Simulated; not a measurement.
# Eu3MgAl8Si8 (Eu on 75 % of the Mg sites, one arrangement): unfolded bands, part 3 of 3

How much of the parent's band structure survives the second element in Eu3MgAl8Si8 (Eu on 75 % of the Mg sites, one arrangement)? Spin–orbit coupling is left out of the bands unless a step names it.

DFT, PBE+U, plane-wave PAW, default files, scalar-relativistic.

So far: Starting point; Relaxing the atoms; Effective bands.

The structure was built from a prototype and need not be the compound's stable phase.

### Step 3. Effective bands (continued)

Spin density in the ac plane of the conventional cell at fractional y = 0.000, with atoms of Si and Al and Eu and Mg within 0.2 Å of it.

Values in units of 1e0 e/Å³, 13 rows by 16 columns, each cell a mean:
```
0.0 0.0 0.0 0.0 0.0 0.0 0.0 0.0 0.0 0.0 0.0 0.0 0.0 0.0 0.0 0.0
0.0 0.0 0.0 0.0 0.0 0.0 0.0 0.0 0.0 0.0 0.0 0.0 0.0 0.0 0.0 0.0
0.0 0.0 0.0 0.0 0.0 0.0 0.0 0.0 0.0 0.0 0.0 0.0 0.0 0.0 0.0 0.0
0.0 0.0 0.0 0.0 0.0 0.0 0.0 0.0 0.0 0.0 0.0 0.0 0.0 0.0 0.0 0.0
0.0 0.0 0.0 0.0 0.0 0.0 0.0 0.0 0.1 0.1 0.0 0.0 0.0 0.0 0.0 0.0
0.0 0.0 0.0 0.0 0.0 0.0 0.0 0.3 3.4 0.4 0.0 0.0 0.0 0.0 0.0 0.0
0.0 0.0 0.0 0.0 0.0 0.0 0.1 5.3 6.5 0.1 0.0 0.0 0.0 0.0 0.0 0.0
0.0 0.0 0.0 0.0 0.0 0.0 0.2 1.9 0.3 0.0 0.0 0.0 0.0 0.0 0.0 0.0
0.0 0.0 0.0 0.0 0.0 0.0 0.0 0.0 0.0 0.0 0.0 0.0 0.0 0.0 0.0 0.0
0.0 0.0 0.0 0.0 0.0 0.0 0.0 0.0 0.0 0.0 0.0 0.0 0.0 0.0 0.0 0.0
0.0 0.0 0.0 0.0 0.0 0.0 0.0 0.0 0.0 0.0 0.0 0.0 0.0 0.0 0.0 0.0
0.0 0.0 0.0 0.0 0.0 0.0 0.0 0.0 0.0 0.0 0.0 0.0 0.0 0.0 0.0 0.0
0.0 0.0 0.0 0.0 0.0 0.0 0.0 0.0 0.0 0.0 0.0 0.0 0.0 0.0 0.0 0.0
```
Columns run along a (14.2 Å), rows up along c (10.1 Å), edges of the conventional cell, whose origin can differ from the input's. Atoms in or near the plane, at fractional coordinates: Si at (0.53, 0.83), Si at (0.03, 0.83), Si at (0.47, 0.17), Si at (0.97, 0.17), Al at (0.35, 0.83), Al at (0.85, 0.83), Al at (0.65, 0.17), Al at (0.15, 0.17), Eu at (0.50, 0.50), Mg at (0.00, 0.50).

Electrostatic potential energy in the ac plane of the conventional cell at fractional y = 0.000, with atoms of Si and Al and Eu and Mg within 0.2 Å of it. With pseudopotentials it is smooth inside the atoms' cores, unlike the true potential.

Values in eV, 13 rows by 16 columns, each cell a mean:
```
  4  -4   7  10  10   6  -4   3   4  -6   6  10  10   5  -3   5
-32 -24   8  10   6  -4  -7   1 -32 -28   8  10   6  -4  -7   1
-43  -2  10  10  -3  -3  -2 -15 -43  -3  10   9  -4  -3  -1 -18
 -3   9  10   8  -4  -1   6  -8  -2   7   8   7  -5  -1   6 -11
  5   3   9   9   7  10   9   7   0  -3   7   8   7  10   9   7
-29  -3   9  11  11  11   9  -6 -37 -14   8  10  11  11  10   0
-34   5  11  11  11  10   2 -38 -39   0  10  11  11  11   6 -32
  1  10  11  11  10   9  -8 -31  -5   9  11  11  10  10   1 -20
  6   7   9   6   7   8   1   2   6   8   9   6   8   9   6   6
-21   4  -1  -8   5   9   8  -5 -17   5  -2  -7   7  10   9  -5
-23  -1  -2  -5   9  10  -2 -44 -20  -2  -2  -4   9  10   0 -43
  2  -7  -5   5  10   9 -19 -29   2  -8  -5   6  10   9 -15 -28
  6   0   6  10  10   8  -1   4   6  -1   6  10  10   8   1   5
```
Columns run along a (14.2 Å; values clipped at the 3rd and 97th percentile), rows up along c (10.1 Å), edges of the conventional cell, whose origin can differ from the input's. Atoms in or near the plane, at fractional coordinates: Si at (0.53, 0.83), Si at (0.03, 0.83), Si at (0.47, 0.17), Si at (0.97, 0.17), Al at (0.35, 0.83), Al at (0.85, 0.83), Al at (0.65, 0.17), Al at (0.15, 0.17), Eu at (0.50, 0.50), Mg at (0.00, 0.50).

Valence density in the ac plane of the conventional cell at fractional y = 0.000, with atoms of Si and Al and Eu and Mg within 0.2 Å of it. It is the smooth field of the valence electrons, not physical close to the nuclei.

Ten steps, logarithmic in the rise over the least value, from '0' (0 e/Å³) to '9' (25 e/Å³), each cell a mean:
```
1112111000000111111111122110000001111111
1122211000000111111111222110000001111111
1111110000000100011111111100000000000111
1011110000000000111110011100000000001111
0011100000000000111100111000000000011111
1111000000100001111111110000001000011111
1110000000100001111111100000001000011111
1000000000000000111111111000000000001111
0000000000000000000012322100000000000000
1221000000000000000245542000000000000000
7751000000000000002577641000000000000003
9830000000000000025787520000000000000038
8400000000000000247875300000000000000279
2000000000000001356652100000000000000256
0000000000000001344310000000000000000110
0111000000000001221111110000000000000000
1111100000100000001111111000000000000001
1111110001100000011111111100010000000111
1111110000000000111111111000000000001111
1111100000000001110012111000000000011100
1111000000000011110111110000000000011101
1111001100000011111111100011000000112111
1111111000000111221111111110000000112211
1111111000000111211111111110000001111111
```
Columns run along a (14.2 Å), rows up along c (10.1 Å), edges of the conventional cell, whose origin can differ from the input's. Atoms in or near the plane, at fractional coordinates: Si at (0.53, 0.83), Si at (0.03, 0.83), Si at (0.47, 0.17), Si at (0.97, 0.17), Al at (0.35, 0.83), Al at (0.85, 0.83), Al at (0.65, 0.17), Al at (0.15, 0.17), Eu at (0.50, 0.50), Mg at (0.00, 0.50).

The spectra weight each projected shell by its atomic cross section (Dirac–Hartree–Slater) and angular factor, for linear light with the analyser at 0° from the polarisation. Broadening, on top of any smearing of the DOS itself: a Gaussian of 0.1 eV and a Lorentzian of 0.2 eV plus 0.03 times the binding energy (full widths), Fermi edge at 300 K. Curves are cut 10 eV under the photon energy, above any shell that the free atom's threshold puts out of reach, or at the lower edge of the window: 11.2 eV at 21.2 eV, 21.1 eV at 60 eV, 21.1 eV at 1486.7 eV and 21.1 eV at 5950 eV. A star in tables and legends marks shells that hold the states left over by the projection (0.6 % of the filled ones), a stand-in for orbitals that the files don't project on. Dipole terms alone, which is rough above 3 keV; no background, satellites or final-state effects.

How the area divides among the shells (%):

```tsv
shell	21.2 eV	60 eV	1486.7 eV	5950 eV
Al 3s	6.3	4.0	3.2	3.1
Al 3p	1.6	5.7	0.5	0.1
Eu 5p	0.0	17.3	38.2	79.9
Eu 5d	46.5	3.2	3.1	2.2
Eu 4f	23.0	46.3	45.2	5.6
Si 3s	7.8	8.2	7.3	7.7
Si 3p	13.7	15.0	2.1	0.4
```

Cross sections used, in Mb an electron:

```tsv
shell	21.2 eV	60 eV	1486.7 eV	5950 eV
Al 3s	0.15	0.11	3.5e-4	1.0e-5
Al 3p	0.070	0.084	4.0e-5	3.1e-7
Eu 5p	-	0.22	0.0017	1.1e-4
Eu 5d	2.6	0.12	5.5e-4	1.3e-5
Eu 4f	0.21	0.78	0.0022	9.9e-6
Si 3s	0.13	0.15	5.3e-4	1.6e-5
Si 3p	0.15	0.13	8.8e-5	7.5e-7
```

The largest force component on a free atom is 0.020 eV/Å, so the atoms are at rest for these settings too. At the Fermi level the DOS is 2.70 states/eV a cell, and on the broadened curves Si 3p holds 47 % of the total there.

### Step 4. Results

| Item | Value |
| --- | --- |
| least gap of the main run, on its meshes and path | under 0.05 eV or none |
| weight of the stored levels near the edges (6 eV each way at most) held by levels of under half a state | 34 %, in 14.7 levels a point |
| strongest listed peak within 13 eV of the zero, at 1486.7 eV | 1.9 eV binding, mostly Eu 4f |
| strongest listed peak within 13 eV of the zero, at 21.2 eV | 1.9 eV binding, mostly Eu 4f |
| Eu 4f centre of the filled part | -1.88 eV (7.0 states an atom) |

What this shows: In Eu3MgAl8Si8 (Eu on 75 % of the Mg sites, one arrangement), 35 % of the unfolded weight of the stored levels near the edges (6 eV each way at most) lies in levels of weight 0.8 or more, which follow one band of the small cell, and 34 % in levels under 0.5 (counting the strongest levels, 40 or so a point); close or degenerate levels can share a band's weight without a visible splitting, and the cell has no clear gap on its mesh. At 21.2 eV the valence spectrum has its highest listed peak within 10.8 eV at 1.9 eV (Eu 4f). At 1486.7 eV the valence spectrum has its highest listed peak within 13 eV at 1.9 eV (Eu 4f). The shell named is the one with most of the intensity, cross sections included, not always the one with most states there. The state is magnetic, reached from one typed start; no other magnetic start was tried. Band theory can't give the multiplets or the screened and unscreened peaks that open f shells show in photoemission, so the f part is a rough guide. Spin–orbit coupling is left out, which matters for the heavy atoms here. Point labels of the unfolded spectra are those of the small cell's ideal zone; band tables of other cells use their own zones, and a strained cell shifts the points a little. One cell of 20 atoms and one direction of each star were sampled; over many such cells the split levels would merge into broadened bands.

Wall times in the study that this comes from, which may hold more runs than are used here (PBE+U, spin-polarised, Eu3MgAl8Si8, 20 atoms, k-mesh 6×6×6, cutoff 420 eV), all on 4 threads of AMD EPYC 9R45 (Zen 5), shared host:

| run | wall time |
| --- | --- |
| relaxation of atoms | 3.6 min |
| SCF, states at listed k-points, fields at the nuclei and DOS | 2.6 min |

[Logs are printed without paths, hosts, clocks, repeated set-up lines and the standing remarks that a program may print on its own settings, such as how far it seeks lower states.]

[Hosts, paths, dates, database ids (printed as entryN), source tags and the programs' standing remarks are cut or masked in the printed files.]

[Maps of the electrostatic potential energy from the program leave out the sawtooth potential of an applied field or a dipole correction, so their vacuum need not be flat; work functions include it.]
